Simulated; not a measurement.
# Band extrema and thermoelectric coefficients of PbO (invented, zincblende type)

How do electrons and holes move in PbO (invented, zincblende type)? Find the band edges, their curvature and the transport coefficients against doping.

Calculated with an electronic-structure code; DFT PBE, scalar-relativistic, plane waves, PAW; PAW set soft_1.

This is a report of a sequence of runs, with most program output left out.

## (1) The starting structure

It takes space group F-43m (No. 216, cubic). The conventional cell has a = 4.965 Å, b = 4.965 Å, c = 4.965 Å, α = 90.00°, β = 90.00°, γ = 90.00°. Nearest to Pb lie 4 O at 2.15 Å. Nearest to O lie 4 Pb at 2.15 Å. Farther neighbours and most contacts between anions are not listed.

## (2) A first look on a coarse mesh

A cheap first run: it tells metal from semiconductor and sets the mesh and the occupations of what follows.

The input, input.yaml:

```yaml
crystal:
  lattice:
    - [0.0, 2.48261, 2.48261]
    - [2.48261, 0.0, 2.48261]
    - [2.48261, 2.48261, 0.0]
  atoms:
    - { symbol: Pb, position: [0.0, 0.0, 0.0] }
    - { symbol: O, position: [0.75, 0.75, 0.75] }
kpoints:
  mp_grid: { grid: [6, 6, 6] }
hamiltonian:
  xc: pbe
  pseudopotentials: { kind: paw, paw: { folder: soft_1 } }
scf:
  occupations: { method: gaussian, width: 0.1 }
output:
  forces: true
  stress: true
  eigenvalues: true
```

Run with:

```console
dft run input.yaml --threads 4 --pin off --max-ram 10240MiB --backend cpu --events-out ev --progress --plain --runs-dir out
```

Elapsed: 0.33 s, on 4 threads of Arm Neoverse V2, shared host; peak memory 0.26 GiB.

This step gave:

```yaml
free_energy: -12473.7733 eV
energy_at_zero_smearing: -12473.7720 eV
smearing_term_ts: 0.002569 eV
pressure: 54.93 GPa
energy_per_atom: -6236.8860 eV
volume_per_atom: 15.30 Å³/atom
gap_on_the_ground_state_mesh: 0 eV
```

The cell starts compressed (54.9 GPa), and the mesh shows no gap.

## (3) Rough relaxation

The start is far from rest, so a rough relaxation on the coarse mesh comes first.

input.yaml, as its differences from that of step 2:

```diff
@@ -9,3 +9,3 @@
 kpoints:
-  mp_grid: { grid: [6, 6, 6] }
+  mp_grid: { grid: [8, 8, 8] }
 hamiltonian:
@@ -19 +19,6 @@
   eigenvalues: true
+relax:
+  adjacent_minimum: "off"
+  f_tol: 0.05
+  max_steps: 80
+  cell: { stress_tol: 0.5 }
```

Run time: 4 s. Hardware: 4 threads; peak memory 0.31 GiB.

Relaxation path:

```
step  energy less that of the first step (eV)  largest force component (eV/Å)  pressure (GPa)  volume (Å³)
   1                                   0.0000                          0.0000           54.55        30.60
   2                                  -1.1313                          0.0000           25.61        35.30
   3                                  -1.6318                          0.0000            6.98        40.56
   4                                  -1.6878                          0.0000            1.04        42.95
   5                                  -1.6888                          0.0000            0.04        43.40
  6*                                  -1.7981                          0.0000            3.13        43.40
   7                                  -1.8138                          0.0000            0.80        44.86
   8                                  -1.8144                          0.0000            0.02        45.40
  9*                                  -1.8171                          0.0000            0.04        45.40
```

Relaxation steps marked * repeat the geometry before them on a plane-wave basis chosen anew for their cell, so energy and pressure can jump there.

Forces are held to the 24 operations that the run works with; a distortion that breaks them can't arise in this run.

```
     cell as run  before  after   change
           a (Å)   3.511  4.004  +14.1 %
           b (Å)   3.511  4.004  +14.1 %
           c (Å)   3.511  4.004  +14.1 %
volume (Å³/atom)   15.30  22.70  +48.4 %
```

Final coordinates:

```xyz
2
Lattice="0.0000 2.8315 2.8315 2.8315 0.0000 2.8315 2.8315 2.8315 0.0000" Properties=species:S:1:pos:R:3 pbc="T T T"
Pb    0.0000    0.0000    0.0000
O     4.2472    4.2472    4.2472
```

Numbers from this step:

| Item | Value |
| --- | --- |
| free energy | -12475.5852 eV |
| pressure | 0.03568 GPa |
| energy per atom | -6237.7926 eV |
| volume per atom | 22.70 Å³/atom |
| VBM k | 0.25, -0.5, -0.25 |
| CBM k | 0, -0.5, -0.5 |
| gap on the ground-state mesh | 0.5261 eV |
| direct gap on the ground-state mesh | 0.7066 eV |

The relaxation ends with a pressure of 0.04 GPa.

## (4) Relaxation

Band edges move by tens of meV for each per cent of volume, so cell and ions are relaxed before anything is read from the bands.

input.yaml, the sections that differ from step 3:

```yaml
crystal:
  lattice:
    - [0.0, 2.8314831287, 2.8314831287]
    - [2.8314831287, 0.0, 2.8314831287]
    - [2.8314831287, 2.8314831287, 0.0]
  atoms:
    - { symbol: Pb, position: [0.0, 0.0, 0.0] }
    - { symbol: O, position: [0.75, 0.75, 0.75] }
kpoints:
  mp_grid: { grid: [12, 12, 12] }
scf:
  occupations: { method: gaussian, width: 0.02 }
relax:
  adjacent_minimum: "off"
  f_tol: 0.005
  max_steps: 80
  cell: { stress_tol: 0.05 }
# hamiltonian, output: as in step 3
```

Run time: 2.4 s. Hardware: 4 threads; peak memory 0.37 GiB; 8.6 s of CPU time.

Little changed from the start: no atom moved by 0.005 Å and no cell edge by 0.1 %.

This step gave:

| Quantity | Value |
| --- | --- |
| free energy | -12475.5851 eV |
| pressure | 0.03452 GPa |
| gap on the ground-state mesh | 0.5262 eV |

## (5) Tighter thresholds

The runs that follow take small differences, which need a base closer to rest than an ordinary relaxation gives.

input.yaml, the sections that differ from step 4:

```yaml
scf:
  occupations: { method: fixed }
relax:
  adjacent_minimum: "off"
  f_tol: 0.001
  max_steps: 60
  cell: { stress_tol: 0.01 }
# crystal, kpoints, hamiltonian, output: as in step 4
```

Wall time 4.2 s (4 threads); peak memory 0.36 GiB.

Little changed from the start: no atom moved by 0.005 Å and no cell edge by 0.1 %.

Numbers from this step:

```
free energy                         : -12475.5852 eV
pressure                            : 0.001140 GPa
volume per atom                     : 22.71 Å³/atom
gap on the ground-state mesh        : 0.5275 eV
direct gap on the ground-state mesh : 0.7079 eV
```

## (6) Band mesh and path

Transport needs the bands over the whole zone. They are solved at fixed density on 16×16×16 points, with empty bands.

The input, input.yaml:

```yaml
crystal:
  lattice:
    - [0.0, 2.8319886328, 2.8319886328]
    - [2.8319886328, 0.0, 2.8319886328]
    - [2.8319886328, 2.8319886328, 0.0]
  atoms:
    - { symbol: Pb, position: [0.0, 0.0, 0.0] }
    - { symbol: O, position: [0.75, 0.75, 0.75] }
kpoints:
  mp_grid: { grid: [12, 12, 12] }
  band_path:
    path:
      - [[0.0, 0.0, 0.0], [-0.5, -0.5, 0.0], [-0.375, -0.375, 0.25]]
      - [[-0.375, 0.0, 0.375], [0.0, 0.0, 0.0], [0.0, 0.0, 0.5], [-0.5, -0.25, 0.25], [-0.5, -0.5, 0.0]]
    npoints: 8
hamiltonian:
  xc: pbe
  pseudopotentials: { kind: paw, paw: { folder: soft_1 } }
scf:
  occupations: { method: gaussian, width: 0.01 }
  n_extra_bands: 8
output:
  eigenvalues: true
  boltztrap: { nscf_kmesh: [16, 16, 16] }
checkpoint:
  read: start.run
  write: ck
  compress: false
  write_wavefunctions: false
  write_every: 100000
```

Wall time 2.9 s (4 threads); peak memory 0.34 GiB.

Electronic bands along the path, in eV, zero at the Fermi level of the run; v1 is the highest filled band, c1 the lowest empty one:

```
    point     v3     v2     v1    c1    c2    c3
        Γ  -2.38  -2.38  -2.38  4.92  4.92  4.92
  halfway  -3.00  -3.00  -1.50  1.99  5.14  5.14
        X  -3.57  -3.57  -0.44  0.26  5.50  5.50
  halfway  -3.79  -3.51  -0.42  0.63  4.81  5.47
        U  -4.12  -3.33  -0.51  1.48  3.82  5.40
jump to K  -4.12  -3.33  -0.51  1.48  3.82  5.40
  halfway  -3.31  -2.63  -1.70  2.56  4.22  5.25
        Γ  -2.38  -2.38  -2.38  4.92  4.92  4.92
  halfway  -2.61  -2.61  -2.29  2.72  5.09  5.09
        L  -2.83  -2.83  -2.40  2.19  5.12  5.12
  halfway  -3.92  -3.14  -1.00  2.30  3.50  5.19
        W  -3.91  -3.84  -0.26  2.21  2.98  4.89
  halfway  -3.75  -3.71  -0.35  0.94  4.49  5.08
        X  -3.57  -3.57  -0.44  0.26  5.50  5.50
```

The path shows an indirect gap of 0.53 eV (valence top at W, conduction bottom at X). The least direct gap is 0.71 eV.

## (7) Effective masses

Central differences along 13 directions give the curvature at each extremum. Two step lengths are used, which the caption names.

input.yaml, the sections that differ from step 6:

```yaml
kpoints:
  mp_grid: { grid: [12, 12, 12] }
output:
  eigenvalues: true
  eigenstates:
    kpoints:
      - [0.0, -0.5, -0.5]
      - [0.0, -0.4963942, -0.4963942]
      - [0.0036058, -0.5, -0.4963942]
      - [0.0036058, -0.4963942, -0.5]
      - [0.002549686, -0.497450314, -0.494900629]
      - [-0.002549686, -0.497450314, -0.5]
      - [0.002549686, -0.494900629, -0.497450314]
      - [-0.002549686, -0.5, -0.497450314]
      [... 98 more points cut here ...]
# crystal, hamiltonian, scf, checkpoint: as in step 6
```

It took 2.5 s on 4 threads; peak memory 0.34 GiB; 9.4 s of CPU time.

This step gave:

* gap: 0.5275 eV
* least direct gap at the extrema: 0.7079 eV

Principal masses from central differences at 0.008 and 0.03 1/Å; none where several bands meet, where no mass tensor could be fitted or where the gap at the point is too small for a parabola. Band extrema:

```
      band  point    k1    k2     k3  valleys in the zone  degeneracy  E - E_VBM (eV)  direct gap there (eV)  m1 (m_e)  m2 (m_e)  m3 (m_e)  DOS mass of one valley (m_e)  conductivity mass (m_e)  non-parabolicity (1/eV)
conduction      X     0  -0.5   -0.5                    3           1          0.5275                 0.7079      0.39     0.391     0.391                         0.391                    0.391                        -
   valence      W  0.25  -0.5  -0.25                    6           1               0                  2.473     0.728     0.728      2.94                          1.16                    0.971                        -
```

Cartesian directions of the cell. Directional masses, by row:

```
      band  point  branch from the edge  offset from the edge (eV)  m along 100 (m_e)  m along 010 (m_e)  m along 001 (m_e)  m along 110 (m_e)  m along 101 (m_e)  m along 011 (m_e)  m along 111 (m_e)
conduction      X                     1                          0               0.39              0.391              0.391              0.391              0.391              0.391              0.391
   valence      W                     1                          0              0.728               2.96              0.728               1.16              0.727               1.16              0.974
```

Band alignment, in eV, zero at the valence-band maximum:

```
              energy (eV)
conduction X         0.53
   valence W         0.00
```

The refined gap is 0.527 eV, within a few meV of the value on the ground-state mesh. Spin–orbit coupling is left out, and with these heavy atoms it can move the edges and change the masses.

(Continued in part 2 of 2.)

[Launcher and loader lines and one remark on files are left out of these logs.]

[Logs are printed without paths, hosts, clocks, repeated set-up lines and the standing remarks that a program may print on its own settings, such as how far it seeks lower states.]

[Hosts, paths, dates, database ids (printed as entryN), source tags and the programs' standing remarks are cut or masked in the printed files.]
